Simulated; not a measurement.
# H on Al(111): change of the work function

Wanted: Δφ(θ) for H/Al(111), starting from the fcc site.

Main program and level: unnamed code; plane-wave DFT, PBE, built-in PAW (set soft_1); PAW set soft_1.

## Step 1: Starting point

The cell holds 4 atoms: 4 Al. Cell: a = 2.864 Å, b = 2.864 Å, c = 25.015 Å, α = 90.0°, β = 90.0°, γ = 60.0°. Vacuum lies along c.

As a file:

```cif
data_structure
_symmetry_space_group_name_H-M 'P 1'
_symmetry_Int_Tables_number 1
_cell_length_a 2.8638
_cell_length_b 2.8638
_cell_length_c 25.0148
_cell_angle_alpha 90.000
_cell_angle_beta 90.000
_cell_angle_gamma 60.000
_cell_volume 177.67
loop_
_atom_site_label
_atom_site_type_symbol
_atom_site_fract_x
_atom_site_fract_y
_atom_site_fract_z
_atom_site_occupancy
Al1 Al 0.00000 0.00000 0.35979 1
Al2 Al 0.33333 0.33333 0.45326 1
Al3 Al 0.66667 0.66667 0.54674 1
Al4 Al 0.00000 0.00000 0.64021 1
```

## Step 2: The clean slab

The bare slab comes first, as the zero from which every change is counted. The two lowest layers are held at bulk places and the upper ones relax. The dipole correction removes the false field that a one-sided slab makes across the periodic vacuum, so each face gets a flat vacuum level of its own.

The input, input.yaml:

```yaml
crystal:
  lattice:
    - [2.8637824638, 0.0, 0.0]
    - [1.4318912319, 2.4801083646, 0.0]
    - [0.0, 0.0, 25.0148057707]
  atoms:
    - { symbol: Al, position: [0.0, 0.0, 0.3597869231] }
    - { symbol: Al, position: [0.3333333333, 0.3333333333, 0.4532623077] }
    - { symbol: Al, position: [0.6666666667, 0.6666666667, 0.5467376923] }
    - { symbol: Al, position: [0.0, 0.0, 0.6402130769] }
kpoints:
  mp_grid: { grid: [12, 12, 1] }
hamiltonian:
  xc: pbe
  pseudopotentials: { kind: paw, paw: { folder: soft_1 } }
scf:
  occupations: { method: fermi_dirac, width: 0.1 }
  convergence: { dr2_threshold: 1.0e-08 }
efield:
  axis: 3
  dipole_correction: true
  ramp_position: 0.97
  ramp_width: 0.06
relax:
  f_tol: 0.02
  max_steps: 60
  constraints: [{ sites: [0, 1] }]
output:
  write_potential: true
  write_density: true
  volumetric_format: npy
```

The run is started by

```console
dft run input.yaml --threads 2 --pin off --max-ram 4096MiB --backend cpu --events-out ev --progress --plain --runs-dir out
```

Numbers of over 12 decimals in the logs are rounded to 6 here.

What it wrote:

```text
Engine: dft, aarch64-unknown-linux-gnu
Pseudopotentials: kind: paw
Pseudopotential: Al, paw, valence charge 3, recommended cutoff 420 eV (normal), soft_1/Al.paw
Functional definition: PBE
  parameter kappa = 0.804
  parameter beta = 0.066725
  exchange = pbe_x(kappa = kappa, mu = beta*pi^2/3)
  correlation = pbe_c(beta = beta)
Crystal: 4 atoms, lattice volume = 177.667 Å³
Basis set: ecut = 420 eV, 3467 PW (Γ), exchange–correlation on 40×40×360 points (8 copies of the dense FFT grid, shifted against one another)
Bands: 10, of which v1, the nominal top of the filled ones, is band 6 counted from 1 (5 counted from 0)
Symmetry: 6 space group operations
k-points: 19 of 144 (time reversal used)
Non-local potential: Al, projectors of the file, l = 0: 2, l = 1: 2, l = 2: 1
PAW form: soft (Blöchl's): semilocal exchange-correlation on the pseudo side does not see the compensation charge
PAW one-centre angular grid: Al, 110 points (default); XC on 64 Gauss nodes
Initial density: superposition of atomic densities (neutral atoms: chi_scale 0, normalization atom)
Initial wavefunctions: pseudopotential atomic-orbital guess
Functional: x = pbe(κ = 0.804, μ = 0.219515), c = pbe(β = 0.066725)
SCF iter   1: F=—  HF=-2149.892272 eV  |F-HF|=—  |Δ(HF+E_count)|=         —  Δρ=1.74e-2  dr2=4.45e0  ethr=3.10e-3  p=0.000 e·Å  D=3.44e-15 V/Å  ΔV_dip=-0.00 eV  dr2_dipole=1.92e-6  V_vac-E_F(+/−)=6.46/6.46 eV  ⟨swp⟩=9.1  Hψ=1823  notcnv=0
efield: sawtooth ramp at fractional position 0.9700 (set: `efield.ramp_position`, or a place that a band, a saddle search or an elastic batch's reference lends), width 0.0600; the density the first Hamiltonian is built on has a dipole p = 0.000 e·Å; the dipole correction subtracts the counter field D = 3.44e-15 V/Å, which shifts the + side's vacuum level by -0.00 eV against the − side's; the planar-averaged density in the ramp window peaks in size at 2.1e-8 e/Å³
preconditioner: auto → LDOS  [metal: Δε(μ)=0.103 eV  Ē_g=6.798 eV  σ=0.100 eV  W_gap=0.25  n_scr=12 (ndim 8)  ℏωp=9.7 eV  f_vac=0.496  D(μ)=1.85/eV (n_scr^D=10)  β→1.0]
SCF iter   2: F=—  HF=-2149.271364 eV  |F-HF|=—  |Δ(HF+E_count)|=   6.21e-1  Δρ=6.71e-3  dr2=1.34e-1  ethr=3.10e-3  p=-0.000 e·Å  D=-1.14e-4 V/Å  ΔV_dip=0.00 eV  dr2_dipole=5.05e-6  V_vac-E_F(+/−)=4.28/4.28 eV  ⟨swp⟩=3.2  Hψ=511  notcnv=0
SCF iter   3: F=—  HF=-2149.287404 eV  |F-HF|=—  |Δ(HF+E_count)|=   1.60e-2  Δρ=1.81e-3  dr2=3.77e-2  ethr=1.12e-3  p=-0.000 e·Å  D=-3.21e-5 V/Å  ΔV_dip=0.00 eV  dr2_dipole=2.75e-7  V_vac-E_F(+/−)=4.34/4.34 eV  ⟨swp⟩=2.4  Hψ=354  notcnv=0
SCF iter   4: F=—  HF=-2149.281725 eV  |F-HF|=—  |Δ(HF+E_count)|=   5.68e-3  Δρ=5.10e-4  dr2=4.40e-3  ethr=3.14e-4  p=-0.000 e·Å  D=-1.65e-5 V/Å  ΔV_dip=0.00 eV  dr2_dipole=6.36e-9  V_vac-E_F(+/−)=4.17/4.17 eV  ⟨swp⟩=2.1  Hψ=337  notcnv=0
SCF iter   5: F=—  HF=-2149.281232 eV  |F-HF|=—  |Δ(HF+E_count)|=   4.93e-4  Δρ=1.49e-4  dr2=2.21e-4  ethr=3.67e-5  p=-0.000 e·Å  D=-7.75e-6 V/Å  ΔV_dip=0.00 eV  dr2_dipole=2.23e-10  V_vac-E_F(+/−)=4.09/4.09 eV  ⟨swp⟩=2.3  Hψ=321  notcnv=0
SCF iter   6: F=—  HF=-2149.281230 eV  |F-HF|=—  |Δ(HF+E_count)|=   2.19e-6  Δρ=2.47e-5  dr2=5.61e-6  ethr=1.84e-6  p=-0.000 e·Å  D=-2.09e-6 V/Å  ΔV_dip=0.00 eV  dr2_dipole=2.38e-12  V_vac-E_F(+/−)=4.06/4.06 eV  ⟨swp⟩=2.5  Hψ=302  notcnv=0
SCF iter   7: F=—  HF=-2149.281270 eV  |F-HF|=—  |Δ(HF+E_count)|=   4.03e-5  Δρ=4.80e-6  dr2=1.46e-7  ethr=4.67e-8  p=-0.000 e·Å  D=-4.51e-7 V/Å  ΔV_dip=0.00 eV  dr2_dipole=1.44e-11  V_vac-E_F(+/−)=4.05/4.05 eV  ⟨swp⟩=2.4  Hψ=309  notcnv=0
SCF iter   8: F=-2149.281270 eV  HF=-2149.281270 eV  |F-HF|=4.27e-9  |Δ(HF+E_count)|=   7.51e-8  Δρ=6.69e-7  dr2=1.31e-9  ethr=8.33e-11  p=-0.000 e·Å  D=-6.20e-8 V/Å  ΔV_dip=0.00 eV  dr2_dipole=1.56e-12  V_vac-E_F(+/−)=4.05/4.05 eV  ⟨swp⟩=10.4  Hψ=1395  notcnv=0
SCF 1 converged in 8 iterations: F = -2149.281270 eV  dr2 = 1.31e-9
  greatest PAW one-centre occupation: 0.463 electrons in one spin orbital (limit 2), on the Al atom at site 0 (counted from 0), in its partial waves of l = 0
relax step   1: F+E_penalty+E_count = -2149.28127027 eV  Δ(F+E_penalty+E_count) = +0.000e0 eV  max|allowed force component| = 1.323e-1 eV/Å  Δτ_max = 0.0000 Å  (8 SCF iters, accepted)
Initial density: handed on by an earlier stage of this run
Initial wavefunctions: those handed on with the density
iter 1 solved again at ethr=3.36e-4 eV; its pass at ethr=3.10e-3 eV (dr2=4.04e-2 eV) is discarded
SCF iter   1: F=—  HF=-2149.287734 eV  |F-HF|=—  |Δ(HF+E_count)|=         —  Δρ=1.35e-3  dr2=3.92e-2  ethr=3.36e-4  p=-0.000 e·Å  D=-6.38e-8 V/Å  ΔV_dip=0.00 eV  dr2_dipole=4.78e-3  V_vac-E_F(+/−)=4.05/4.05 eV  ⟨swp⟩=1.1  Hψ=1141  notcnv=0
efield: sawtooth ramp at fractional position 0.9700 (set: `efield.ramp_position`, or a place that a band, a saddle search or an elastic batch's reference lends), width 0.0600; the density the first Hamiltonian is built on has a dipole p = -0.000 e·Å; the dipole correction subtracts the counter field D = -6.38e-8 V/Å, which shifts the + side's vacuum level by +0.00 eV against the − side's; the planar-averaged density in the ramp window peaks in size at 1.4e-7 e/Å³
preconditioner: auto → LDOS  [metal: Δε(μ)=0.062 eV  Ē_g=6.503 eV  σ=0.100 eV  W_gap=0.15  n_scr=12 (ndim 8)  ℏωp=9.7 eV  f_vac=0.521  D(μ)=1.95/eV (n_scr^D=10)  β→1.0]
SCF iter   2: F=—  HF=-2149.284586 eV  |F-HF|=—  |Δ(HF+E_count)|=   3.15e-3  Δρ=4.32e-4  dr2=1.30e-3  ethr=3.27e-4  p=0.000 e·Å  D=4.44e-6 V/Å  ΔV_dip=-0.00 eV  dr2_dipole=2.66e-4  V_vac-E_F(+/−)=4.03/4.03 eV  ⟨swp⟩=1.9  Hψ=250  notcnv=0
SCF iter   3: F=—  HF=-2149.284450 eV  |F-HF|=—  |Δ(HF+E_count)|=   1.35e-4  Δρ=2.01e-4  dr2=3.24e-4  ethr=1.08e-5  p=0.000 e·Å  D=4.99e-5 V/Å  ΔV_dip=-0.00 eV  dr2_dipole=1.57e-6  V_vac-E_F(+/−)=4.02/4.02 eV  ⟨swp⟩=2.5  Hψ=347  notcnv=0
SCF iter   4: F=—  HF=-2149.284416 eV  |F-HF|=—  |Δ(HF+E_count)|=   3.38e-5  Δρ=2.11e-5  dr2=3.46e-6  ethr=2.70e-6  p=0.000 e·Å  D=7.20e-5 V/Å  ΔV_dip=-0.00 eV  dr2_dipole=1.22e-7  V_vac-E_F(+/−)=4.02/4.02 eV  ⟨swp⟩=2.1  Hψ=261  notcnv=0
SCF iter   5: F=—  HF=-2149.284426 eV  |F-HF|=—  |Δ(HF+E_count)|=   9.68e-6  Δρ=7.11e-6  dr2=1.81e-7  ethr=2.88e-8  p=0.000 e·Å  D=6.53e-5 V/Å  ΔV_dip=-0.00 eV  dr2_dipole=9.03e-9  V_vac-E_F(+/−)=4.02/4.02 eV  ⟨swp⟩=2.3  Hψ=341  notcnv=0
SCF iter   6: F=-2149.284426 eV  HF=-2149.284426 eV  |F-HF|=4.06e-9  |Δ(HF+E_count)|=   1.29e-7  Δρ=1.34e-6  dr2=9.98e-9  ethr=8.33e-11  p=0.000 e·Å  D=5.93e-5 V/Å  ΔV_dip=-0.00 eV  dr2_dipole=6.62e-11  V_vac-E_F(+/−)=4.02/4.02 eV  ⟨swp⟩=10.2  Hψ=1363  notcnv=0
SCF 2 converged in 6 iterations: F = -2149.284426 eV  dr2 = 9.98e-9
  greatest PAW one-centre occupation: 0.463 electrons in one spin orbital (limit 2), on the Al atom at site 3 (counted from 0), in its partial waves of l = 0
relax step   2: F+E_penalty+E_count = -2149.28442617 eV  Δ(F+E_penalty+E_count) = -3.156e-3 eV  max|allowed force component| = 5.714e-2 eV/Å  Δτ_max = 0.0624 Å  (6 SCF iters, accepted)
SCF iter   1: F=—  HF=-2149.284808 eV  |F-HF|=—  |Δ(HF+E_count)|=         —  Δρ=2.16e-4  dr2=1.08e-3  ethr=4.14e-5  p=0.000 e·Å  D=5.93e-5 V/Å  ΔV_dip=-0.00 eV  dr2_dipole=1.88e-4  V_vac-E_F(+/−)=4.02/4.02 eV  ⟨swp⟩=2.6  Hψ=658  notcnv=0
efield: sawtooth ramp at fractional position 0.9700 (set: `efield.ramp_position`, or a place that a band, a saddle search or an elastic batch's reference lends), width 0.0600; the density the first Hamiltonian is built on has a dipole p = 0.000 e·Å; the dipole correction subtracts the counter field D = 5.93e-5 V/Å, which shifts the + side's vacuum level by -0.00 eV against the − side's; the planar-averaged density in the ramp window peaks in size at 4.1e-8 e/Å³
preconditioner: auto → LDOS  [metal: Δε(μ)=0.067 eV  Ē_g=6.492 eV  σ=0.100 eV  W_gap=0.16  n_scr=12 (ndim 8)  ℏωp=9.7 eV  f_vac=0.520  D(μ)=1.91/eV (n_scr^D=10)  β→1.0]
SCF iter   2: F=—  HF=-2149.284702 eV  |F-HF|=—  |Δ(HF+E_count)|=   1.06e-4  Δρ=1.29e-4  dr2=8.56e-5  ethr=8.97e-6  p=0.000 e·Å  D=7.34e-5 V/Å  ΔV_dip=-0.00 eV  dr2_dipole=7.88e-7  V_vac-E_F(+/−)=4.02/4.02 eV  ⟨swp⟩=1.3  Hψ=348  notcnv=0
SCF iter   3: F=—  HF=-2149.284709 eV  |F-HF|=—  |Δ(HF+E_count)|=   6.56e-6  Δρ=2.30e-5  dr2=1.01e-5  ethr=7.13e-7  p=-0.000 e·Å  D=-1.96e-5 V/Å  ΔV_dip=0.00 eV  dr2_dipole=1.88e-6  V_vac-E_F(+/−)=4.02/4.02 eV  ⟨swp⟩=2.9  Hψ=390  notcnv=0
SCF iter   4: F=—  HF=-2149.284707 eV  |F-HF|=—  |Δ(HF+E_count)|=   1.70e-6  Δρ=5.46e-6  dr2=6.36e-7  ethr=8.38e-8  p=-0.000 e·Å  D=-4.15e-5 V/Å  ΔV_dip=0.00 eV  dr2_dipole=1.03e-7  V_vac-E_F(+/−)=4.02/4.02 eV  ⟨swp⟩=1.4  Hψ=227  notcnv=0
SCF iter   5: F=—  HF=-2149.284707 eV  |F-HF|=—  |Δ(HF+E_count)|=   1.57e-8  Δρ=9.41e-7  dr2=2.53e-9  ethr=8.33e-11  p=-0.000 e·Å  D=-4.70e-5 V/Å  ΔV_dip=0.00 eV  dr2_dipole=3.95e-10  V_vac-E_F(+/−)=4.02/4.02 eV  ⟨swp⟩=8.6  Hψ=1451  notcnv=0
SCF iter   6: F=-2149.284707 eV  HF=-2149.284707 eV  |F-HF|=3.45e-10  |Δ(HF+E_count)|=   1.17e-8  Δρ=2.35e-7  dr2=2.92e-10  ethr=2.11e-11  p=-0.000 e·Å  D=-5.11e-5 V/Å  ΔV_dip=0.00 eV  dr2_dipole=6.86e-11  V_vac-E_F(+/−)=4.02/4.02 eV  ⟨swp⟩=6.2  Hψ=1152  notcnv=0
SCF 3 converged in 6 iterations: F = -2149.284707 eV  dr2 = 2.92e-10
relax step   3: F+E_penalty+E_count = -2149.28470693 eV  Δ(F+E_penalty+E_count) = -2.808e-4 eV  max|allowed force component| = 2.477e-3 eV/Å  Δτ_max = 0.0093 Å  (6 SCF iters, accepted)
NSCF: frozen V_eff on 19 k-points
the band table was solved once a step of the walk had ended and its energy, with any forces and stress, was formed, with the checks that follow a solve (1970 applications of the Hamiltonian). They found nothing against the state; the energy, forces and stress were not computed again (output.eigenvalues in the input reference)
SCF converged after 6 iterations
Free energy (F): -2149.284707 eV
Harris-Foulkes:  -2149.284707 eV  (|F-HF|=3.45e-10)
Internal energy: -2149.222198 eV  (E = F + TS)
E sigma→0 (E₀):  -2149.253453 eV
Entropy (-TS):   -0.062509 eV (-15.627 meV/atom)
Fermi energy:    0.476011 eV
Dipole field:    D = -0.000063 V/Å  (p = -0.000062 e·Å, saw-weighted, corrected)
Work function:   Φ+ = 4.0200 eV   Φ− = 4.0184 eV
Levels:          The Fermi level and band energies are counted from a zero that moves with the ramp; work functions are not
--- Per-component energies (eV) ---
  E_band       = -44.447967
  E_kinetic    = 86.551425
  E_local      = -3012.627425  (includes V_loc(G=0)·N_el)
  E_nonlocal   = 40.274603
  E_hartree    = 1484.509197
  E_xc         = -148.583350
  E_vxc        = -113.747655  (∫ρ·V_xc dr)
  E_paw        = -1877.520906  (= ΣΔE_a)
  E_vpaw       = -13.917376  (= ΣTr[D̂ρ^β])
  E_aug_tail   = -0.000009  (compensation charges beyond the density's cutoff)
  E_efield     = 0.000000  (sawtooth field / dipole correction)
  E_vefield    = -0.000021  (∫n·V_field dr)
  E_ewald      = 1278.174266
  E_smearing   = -0.062509  (= −TS)
  E_closure    = 0.000000  (closes the sum)
  Σ components = -2149.284707   (vs F -2149.284707, Δ=0.00e0)
--- Forces (eV/Å), atoms counted from 1 ---
  atom   1  Al    -0.00000000     0.00000000     0.01109406
  atom   2  Al     0.00000000     0.00000000    -0.01209667
  atom   3  Al     0.00000000    -0.00000000    -0.00147309
  atom   4  Al     0.00000000    -0.00000000     0.00247728
  max |Σ_I F_I| component: 1.57e-6 eV/Å
--- Band table (eV; the first three rows and the last of 19) ---
  k-point 0: bands = ["-10.3237", "-9.2301", "-7.6221", "-5.3483", "-2.8903", "0.0371", "2.5898", "4.0104", "4.4317", "5.4461"]
  k-point 1: bands = ["-10.1572", "-9.0644", "-7.4577", "-5.1840", "-2.7340", "0.1928", "2.7450", "4.1736", "4.5978", "5.6075"]
  k-point 2: bands = ["-9.6588", "-8.5687", "-6.9657", "-4.6934", "-2.2658", "0.6532", "3.1892", "4.6387", "5.0761", "5.6462"]
  k-point 18: bands = ["-2.6090", "-2.5315", "-2.5310", "-1.6046", "-1.6004", "-1.4779", "-0.1671", "-0.1667", "0.8291", "2.3609"]
--- Relaxed structure (3 steps of the walk, 3 accepted, 0 SCFs on fresh bases) ---
  F+E_penalty+E_count = -2149.28470693 eV   max|allowed force component| = 2.477e-3 eV/Å
  atoms:
    - { symbol: Al, position: [0.0, 0.0, 0.3597869231] }
    - { symbol: Al, position: [0.333333, 0.333333, 0.453262] }
    - { symbol: Al, position: [0.666667, 0.666667, 0.544616] }
    - { symbol: Al, position: [0, 0, 0.637885] }
```

The job ended after 6.2 s (2 threads of Arm Neoverse V1, shared host; peak memory 0.35 GiB).

Relaxation path:

| step | energy less that of the first step (eV) | largest force component (eV/Å) |
| --- | --- | --- |
| 1 | 0.0000 | 0.1323 |
| 2 | -0.0032 | 0.0571 |
| 3 | -0.0034 | 0.0025 |

Forces are held to the 6 operations that the run works with; a distortion that breaks them can't arise in this run.

The atoms that moved most (Å):

```
atom     dx     dy      dz  length
 Al4  0.000  0.000  -0.058   0.058
 Al3  0.000  0.000  -0.053   0.053
```

The relaxed structure:

```xyz
4
Lattice="2.8638 0.0000 0.0000 1.4319 2.4801 0.0000 0.0000 0.0000 25.0148" Properties=species:S:1:pos:R:3
Al    0.0000    0.0000    9.0000
Al    1.4319    0.8267   11.3383
Al    2.8638    1.6534   13.6235
Al    0.0000    0.0000   15.9566
```

This step gave:

- energy at zero smearing: -2149.2535 eV
- work function, upper face: 4.020 eV
- dipole along the normal: -6.18e-5 e·Å

Running mean over 2.338 Å of the planar mean; the ramp of the sawtooth is left out. The electron's electrostatic potential energy less the Fermi level by z:

| z (Å) | electron's electrostatic potential energy less the Fermi level (eV) |
| --- | --- |
| 4 | 4.02 |
| 5 | 4.01 |
| 6 | 3.92 |
| 7 | 2.91 |
| 8 | -1.000 |
| 9 | -3.91 |
| 10 | -4.08 |
| 11 | -4.11 |
| 12 | -4.28 |
| 13 | -4.27 |
| 14 | -4.12 |
| 15 | -4.10 |
| 16 | -3.88 |
| 17 | -0.823 |
| 18 | 3.02 |
| 19 | 3.93 |
| 20 | 4.01 |
| 21 | 4.02 |

The relaxation took 3 steps and lowered the energy by 0.0034 eV; the largest force on the free atoms ends at 0.0025 eV/Å.

The work function of the upper face is 4.02 eV.

(Continued in part 2 of 4.)

[Logs are printed without paths, hosts, clocks, repeated set-up lines and the standing remarks that a program may print on its own settings, such as how far it seeks lower states.]

[Hosts, paths, dates, database ids (printed as entryN), source tags and the programs' standing remarks are cut or masked in the printed files.]

[Maps of the electrostatic potential energy from the program leave out the sawtooth potential of an applied field or a dipole correction, so their vacuum need not be flat; planar profiles and work functions include it.]
